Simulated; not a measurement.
# Calculated records

## Ge in W(100), 2x2: scattering by a point defect

The cell holds 72 atoms: 71 W and 1 Ge. Cell: a = 6.330 Å, b = 6.330 Å, c = 28.483 Å, α = 90.0°, β = 90.0°, γ = 90.0°. It derives from W. Regions: lead, 40 atoms (40 W); scattering region, 32 atoms (31 W and 1 Ge). The structure is stacked along c, and the current runs across the ab planes.

| Quantity | Value |
| --- | --- |
| method | plane-wave DFT, PBE, PAW files; ballistic transport by layer matching (Landauer), zero bias; PAW set soft_1 (and 1 further level or step) |
| program | unnamed code |
| settings of one run | cutoff 420 eV, 4×4×1 k-mesh, Fermi-Dirac occupations, smearing width 0.1 eV, face W(100), defect Ge, site substitutional, lateral cell 2x2, PAW set soft 1 |
| cost | 1 run, 9.2 min in all on 4 threads of Arm Neoverse V1, shared host (the runs of this entry) |
| notes | Spin-orbit coupling is left out, which matters for W. |
| share of channels that pass, rigid | 0.641 |
| area resistance, rigid | 0.557 fΩ m² |
| resistivity per at.% from the area resistance, times 3/4, rigid | 10.6 µΩ cm |

The plane of defects adds 0.56 fΩ m². Scaled to one atomic per cent that is 14 µΩ cm as it stands and 11 with the factor 3/4 for isotropic scattering on a spherical Fermi surface; with the reflection in place of the resistance taken as linear in the density it would be 6.8. These are rough estimates of the dilute value, not bounds. One Ge in each 2x2 cell reflects 36 % of the lead's channels.

[Hosts, paths, dates, database ids (printed as entryN), source tags and the programs' standing remarks are cut or masked in the printed files.]
